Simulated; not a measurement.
# Gap series from Zn(0001) / 4.0 Å vacuum / Zn(0001), part 2 of 2

The current across several gaps between the same faces, first Zn(0001) / 4.0 Å vacuum / Zn(0001).

unnamed code; plane-wave DFT, PBE, PAW files; density and current solved under bias between two reservoirs (Landauer), atoms on ideal sites; PAW set soft_1.

So far. Step 2 (The sweep at 4.0 Å): I/V at 0.4 V is 0.1813 G0 per cell.

### Step 3. The sweep at 5.5 Å, gap 5.5 A, plane to plane

The gap changes to 5.5 Å.

The cell differs from the one that the last finished run ended in (c 62.520 → 64.020 Å).

Input file input.yaml:

```yaml
crystal:
  lattice:
    - [2.6648, 0.0, 0.0]
    - [-1.3324, 2.307784496, 0.0]
    - [0.0, 0.0, 64.0203]
  atoms:
    - { symbol: Zn, position: [0.3333333333, 0.6666666667, 0.1093403186] }
    - { symbol: Zn, position: [0.6666666667, 0.3333333333, 0.1479741582] }
    - { symbol: Zn, position: [0.3333333333, 0.6666666667, 0.1866079978] }
    - { symbol: Zn, position: [0.6666666667, 0.3333333333, 0.2252418374] }
    - { symbol: Zn, position: [0.3333333333, 0.6666666667, 0.2638756769] }
    - { symbol: Zn, position: [0.6666666667, 0.3333333333, 0.3025095165] }
    - { symbol: Zn, position: [0.3333333333, 0.6666666667, 0.3411433561] }
    - { symbol: Zn, position: [0.6666666667, 0.3333333333, 0.3797771957] }
    - { symbol: Zn, position: [0.3333333333, 0.6666666667, 0.4184110352] }
    - { symbol: Zn, position: [0.6666666667, 0.3333333333, 0.4570448748] }
    - { symbol: Zn, position: [0.6666666667, 0.3333333333, 0.5429551252] }
    - { symbol: Zn, position: [0.3333333333, 0.6666666667, 0.5815889648] }
    - { symbol: Zn, position: [0.6666666667, 0.3333333333, 0.6202228043] }
    - { symbol: Zn, position: [0.3333333333, 0.6666666667, 0.6588566439] }
    - { symbol: Zn, position: [0.6666666667, 0.3333333333, 0.6974904835] }
    - { symbol: Zn, position: [0.3333333333, 0.6666666667, 0.7361243231] }
    - { symbol: Zn, position: [0.6666666667, 0.3333333333, 0.7747581626] }
    - { symbol: Zn, position: [0.3333333333, 0.6666666667, 0.8133920022] }
    - { symbol: Zn, position: [0.6666666667, 0.3333333333, 0.8520258418] }
    - { symbol: Zn, position: [0.3333333333, 0.6666666667, 0.8906596814] }
kpoints:
  mp_grid: { grid: [8, 8, 1] }
hamiltonian:
  xc: pbe
  pseudopotentials: { kind: paw, paw: { folder: soft_1 } }
scf:
  occupations: { method: fermi_dirac, width: 0.1 }
  max_iter: 80
output:
  current_voltage:
    leads: [[4, 6], [14, 16]]
    bias: [0.4, 0.8]
    kmesh: [18, 18]
    de: 0.036
    electrode_ends: [9, 10]
  write_potential: true
  write_density: true
  volumetric_format: npy
```

Command:

```console
$ dft run input.yaml --threads 4 --pin off --max-ram 15360MiB --backend cpu --events-out ev --progress --plain --runs-dir out
```

Numbers of over 12 decimals in the logs are rounded to 6 here.

What it wrote:

```text
[...]
Crystal: 20 atoms, lattice volume = 393.711 Å³
Basis set: ecut = 420 eV, 7839 PW (Γ)
Bands: 144, of which v1, the nominal top of the filled ones, is band 120 counted from 1 (119 counted from 0)
Symmetry: 12 space group operations
[...]
k-points: 10 of 64 (time reversal used)
[...]
SCF iter   1: F=—  HF=-66381.902029 eV  |F-HF|=—  |Δ(HF+E_count)|=         —  Δρ=4.78e-2  dr2=7.81e0  ethr=3.10e-3  ⟨swp⟩=9.8  Hψ=7578  notcnv=0  defer=48
[...]
SCF iter  10: F=-66379.880409 eV  HF=-66379.880409 eV  |F-HF|=1.83e-8  |Δ(HF+E_count)|=   6.65e-8  Δρ=2.02e-6  dr2=3.42e-8  ethr=4.17e-11  ⟨swp⟩=2.2  Hψ=4364  notcnv=0
SCF 1 converged in 10 iterations: F = -66379.880409 eV  dr2 = 3.42e-8
[...]
bias +0 V, iteration  1: dr2 6.70e-2 eV, mean Fermi level 7.4778 eV
bias +0 V, iteration  2: dr2 1.07e-3 eV, mean Fermi level 7.4720 eV
bias +0 V, iteration  3: dr2 5.66e-4 eV, mean Fermi level 7.4740 eV
bias +0 V, iteration  4: dr2 7.82e-5 eV, mean Fermi level 7.4736 eV
bias +0 V, iteration  5: dr2 5.13e-6 eV, mean Fermi level 7.4733 eV
bias +0 V, iteration  6: dr2 3.47e-7 eV, mean Fermi level 7.4732 eV
bias +0 V, iteration  7: dr2 5.48e-8 eV, mean Fermi level 7.4732 eV
bias +0.4 V, iteration  1: dr2 3.95e1 eV, mean Fermi level 7.5017 eV
bias +0.4 V, iteration  2: dr2 7.13e0 eV, mean Fermi level 7.4758 eV
bias +0.4 V, iteration  3: dr2 7.64e-2 eV, mean Fermi level 7.4741 eV
bias +0.4 V, iteration  4: dr2 1.18e-4 eV, mean Fermi level 7.4737 eV
bias +0.4 V, iteration  5: dr2 1.85e-5 eV, mean Fermi level 7.4734 eV
bias +0.4 V, iteration  6: dr2 3.50e-6 eV, mean Fermi level 7.4735 eV
bias +0.4 V, iteration  7: dr2 8.54e-7 eV, mean Fermi level 7.4735 eV
bias +0.4 V, iteration  8: dr2 1.10e-7 eV, mean Fermi level 7.4735 eV
bias +0.4 V, iteration  9: dr2 1.17e-8 eV, mean Fermi level 7.4735 eV
bias +0.8 V, iteration  1: dr2 1.30e-4 eV, mean Fermi level 7.4741 eV
bias +0.8 V, iteration  2: dr2 2.01e-5 eV, mean Fermi level 7.4743 eV
bias +0.8 V, iteration  3: dr2 1.18e-6 eV, mean Fermi level 7.4744 eV
bias +0.8 V, iteration  4: dr2 2.66e-7 eV, mean Fermi level 7.4745 eV
bias +0.8 V, iteration  5: dr2 1.03e-8 eV, mean Fermi level 7.4745 eV
transmission: 137 of 1369 steps passed
transmission: 277 of 1369 steps passed
[...]
transmission: 1369 of 1369 steps passed
[...]
SCF converged after 10 iterations
Free energy (F): -66379.880409 eV
[...]
Internal energy: -66379.671446 eV  (E = F + TS)
E sigma→0 (E₀):  -66379.775927 eV
Entropy (-TS):   -0.208963 eV (-10.448 meV/atom)
Fermi energy:    7.479841 eV
[...]
--- Band table (eV; the first three rows and the last of 10) ---
  k-point 0: bands = [... 116 lower, 2.5581, 2.5774, 3.6930, 3.7351, 4.5013, 4.5563, 5.9422, 6.0094, ... 20 higher]
  k-point 1: bands = [... 116 lower, 3.0110, 3.0303, 4.0746, 4.1074, 5.1236, 5.1724, 6.4067, 6.4797, ... 20 higher]
  k-point 2: bands = [... 116 lower, 4.2149, 4.2323, 5.1783, 5.1981, 6.7760, 6.8173, 7.8119, 7.8939, ... 20 higher]
  k-point 9: bands = [... 116 lower, 7.7457, 7.7495, 7.7498, 7.7556, 8.8839, 8.8885, 8.9073, 8.9123, ... 20 higher]
--- Current–voltage curve ---
[...]
electrodes : end at 29.26 and 34.76 Å
  density    : 175 bands, filled at a thermal energy of 1.000e-1 eV; current at 300 K
[...]
At 0 V the conductance is 1.1896e-6 S, 1.9343e13 S/m².
```

Run time: 5.1 min. Hardware: 4 threads of Arm Neoverse V1, shared host; peak memory 1.8 GiB.

This step gave:

```
free energy                               : -66379.8804 eV
energy at zero smearing                   : -66379.7759 eV
Fermi energy                              : 7.480 eV
conductance at 0 V                        : 1.93e13 S/m²
conductance at 0 V per cell               : 0.01535 G₀
current at 0.4 V                          : 4.57e-7 A
voltage drop at 0.4 V                     : 0.3959 V
current at 0.8 V                          : 8.76e-7 A
voltage drop at 0.8 V                     : 0.7922 V
I/V at the lowest positive bias, per cell : 0.01474 G₀
```

Cell area 6.150 Å². Table of current through one cell, I by bias:

| bias (V) | current through one cell, I (μA) |
| --- | --- |
| 0.000 | 0 |
| 0.400 | 0.457 |
| 0.800 | 0.876 |

Curves for up to five of the biases; the window between the two Fermi levels is ±V/2. The transmission per spin, zone mean by energy, zero at the mean Fermi level; read off at these points:

| energy (eV) | 0 V | 0.4 V | 0.8 V |
| --- | --- | --- | --- |
| -0.684 | - | - | 0.00799 |
| -0.648 | - | - | 0.00820 |
| -0.612 | - | - | 0.00840 |
| -0.576 | - | - | 0.00876 |
| -0.540 | - | - | 0.00934 |
| -0.504 | - | - | 0.00969 |
| -0.468 | - | 0.0102 | 0.00999 |
| -0.432 | - | 0.0104 | 0.0103 |
| -0.396 | - | 0.0107 | 0.0105 |
| -0.360 | - | 0.0110 | 0.0107 |
| -0.324 | - | 0.0114 | 0.0109 |
| -0.288 | 0.0120 | 0.0117 | 0.0111 |
| -0.252 | 0.0124 | 0.0120 | 0.0114 |
| -0.216 | 0.0129 | 0.0122 | 0.0116 |
| -0.180 | 0.0134 | 0.0125 | 0.0119 |
| -0.144 | 0.0138 | 0.0129 | 0.0124 |
| -0.108 | 0.0142 | 0.0132 | 0.0127 |
| -0.072 | 0.0146 | 0.0136 | 0.0130 |
| -0.036 | 0.0150 | 0.0143 | 0.0133 |
| 0.000 | 0.0153 | 0.0149 | 0.0136 |
| 0.036 | 0.0157 | 0.0153 | 0.0139 |
| 0.072 | 0.0162 | 0.0157 | 0.0144 |
| 0.108 | 0.0167 | 0.0161 | 0.0148 |
| 0.144 | 0.0172 | 0.0165 | 0.0154 |
| 0.180 | 0.0177 | 0.0169 | 0.0162 |
| 0.216 | 0.0181 | 0.0172 | 0.0168 |
| 0.252 | 0.0186 | 0.0180 | 0.0173 |
| 0.288 | 0.0190 | 0.0186 | 0.0177 |
| 0.324 | - | 0.0191 | 0.0182 |
| 0.360 | - | 0.0196 | 0.0185 |
| 0.396 | - | 0.0201 | 0.0190 |
| 0.432 | - | 0.0206 | 0.0196 |
| 0.468 | - | 0.0211 | 0.0205 |
| 0.504 | - | - | 0.0211 |
| 0.540 | - | - | 0.0217 |
| 0.576 | - | - | 0.0223 |
| 0.612 | - | - | 0.0229 |
| 0.648 | - | - | 0.0234 |
| 0.684 | - | - | 0.0240 |

Open channels of the leads at 0 V, zone mean against energy, zero at the Fermi level:

| energy (eV) | channels left | channels right |
| --- | --- | --- |
| -0.288 | 0.688 | 0.688 |
| -0.252 | 0.725 | 0.725 |
| -0.216 | 0.688 | 0.688 |
| -0.180 | 0.688 | 0.688 |
| -0.144 | 0.651 | 0.651 |
| -0.108 | 0.651 | 0.651 |
| -0.072 | 0.651 | 0.651 |
| -0.036 | 0.651 | 0.651 |
| 0.000 | 0.651 | 0.651 |
| 0.036 | 0.688 | 0.688 |
| 0.072 | 0.688 | 0.688 |
| 0.108 | 0.651 | 0.651 |
| 0.144 | 0.645 | 0.645 |
| 0.180 | 0.645 | 0.645 |
| 0.216 | 0.645 | 0.645 |
| 0.252 | 0.654 | 0.654 |
| 0.288 | 0.707 | 0.707 |

Table of Hartree potential energy less that at 0 V, planar mean by z:

| z (Å) | 0.4 V (eV) | 0.8 V (eV) |
| --- | --- | --- |
| 0.0 | -0.00462 | -0.0114 |
| 2.5 | 0.0897 | 0.178 |
| 5.0 | 0.180 | 0.359 |
| 7.5 | 0.200 | 0.400 |
| 10.0 | 0.201 | 0.402 |
| 12.5 | 0.201 | 0.401 |
| 15.0 | 0.200 | 0.401 |
| 17.5 | 0.199 | 0.399 |
| 20.0 | 0.198 | 0.397 |
| 22.5 | 0.199 | 0.398 |
| 25.0 | 0.198 | 0.396 |
| 27.5 | 0.199 | 0.399 |
| 30.0 | 0.194 | 0.388 |
| 32.5 | -0.0674 | -0.131 |
| 35.0 | -0.194 | -0.387 |
| 37.5 | -0.199 | -0.398 |
| 40.0 | -0.199 | -0.398 |
| 42.5 | -0.198 | -0.396 |
| 45.0 | -0.195 | -0.389 |
| 47.5 | -0.197 | -0.392 |
| 50.0 | -0.200 | -0.399 |
| 52.5 | -0.200 | -0.399 |
| 55.0 | -0.200 | -0.398 |
| 57.5 | -0.197 | -0.394 |
| 60.0 | -0.152 | -0.311 |
| 62.5 | -0.0619 | -0.127 |

I/V at 0.4 V is 0.01474 G0 per cell, against 0.1813 at 4 Å.

By hand for the two widest gaps: β = ln(0.181/0.0147) / (5.5 − 4) Å = 1.67 Å⁻¹, and ħ²β²/8m = 0.9525 eV Å² × β² = 2.67 eV.

### Step 4. Differences of the sweep at 4.0 Å

This step: plane-wave DFT, PBE, PAW files; density and current solved under bias between two reservoirs (Landauer), differences of the sweep; PAW set soft_1.

The dI/dV by differences by bias:

| bias (V) | dI/dV by differences (G0 a cell) |
| --- | --- |
| 0.200 | 0.181 |
| 0.600 | 0.146 |

### Step 5. Differences of the sweep at 5.5 Å

dI/dV by differences against bias:

| bias (V) | dI/dV by differences (G0 a cell) |
| --- | --- |
| 0.200 | 0.0147 |
| 0.600 | 0.0135 |

### Step 6. Fit against the gap

This step: plane-wave DFT, PBE, PAW files; density and current solved under bias between two reservoirs (Landauer), atoms on ideal sites; fit of ln against the gap; PAW set soft_1.

The conductance at 0 V by gap:

| gap (Å) | conductance at 0 V (S/m²) |
| --- | --- |
| 4.000 | 2.5e14 |
| 5.500 | 1.9e13 |

The current at 0.8 V by gap:

| gap (Å) | current at 0.8 V (μA) |
| --- | --- |
| 4.000 | 10.1 |
| 5.500 | 0.876 |

### Step 7. Outcome

- I/V at 0.4 V, gap 4 Å: 0.1813 G0 per cell
- I/V at 0.4 V, gap 5.5 Å: 0.01474 G0 per cell
- decay constant β between the two widest gaps: 1.67 Å⁻¹
- apparent barrier ħ²β²/8m from the widest gaps: 2.67 eV

**Reading.** Between the two widest gaps the current (at 0.4 V) falls by a factor of 5.3 per ångström (β = 1.7 Å⁻¹), an apparent barrier of 2.7 eV. The gaps are counted from plane to plane of nuclei. An apparent barrier under the work function is expected while the two surface potentials overlap. At 0.8 V the share of the bias that falls between the cuts in the two leads rises from 89 % at 4 Å to 99.0 % at 5.5 Å. On every other k-point the current at 4 Å differs by up to 7.2 % (at 0.4 V), a sign, though no proof, that the mesh serves.

[Logs are printed without paths, hosts, clocks, repeated set-up lines and the standing remarks that a program may print on its own settings, such as how far it seeks lower states.]

[Hosts, paths, dates, database ids (printed as entryN), source tags and the programs' standing remarks are cut or masked in the printed files.]
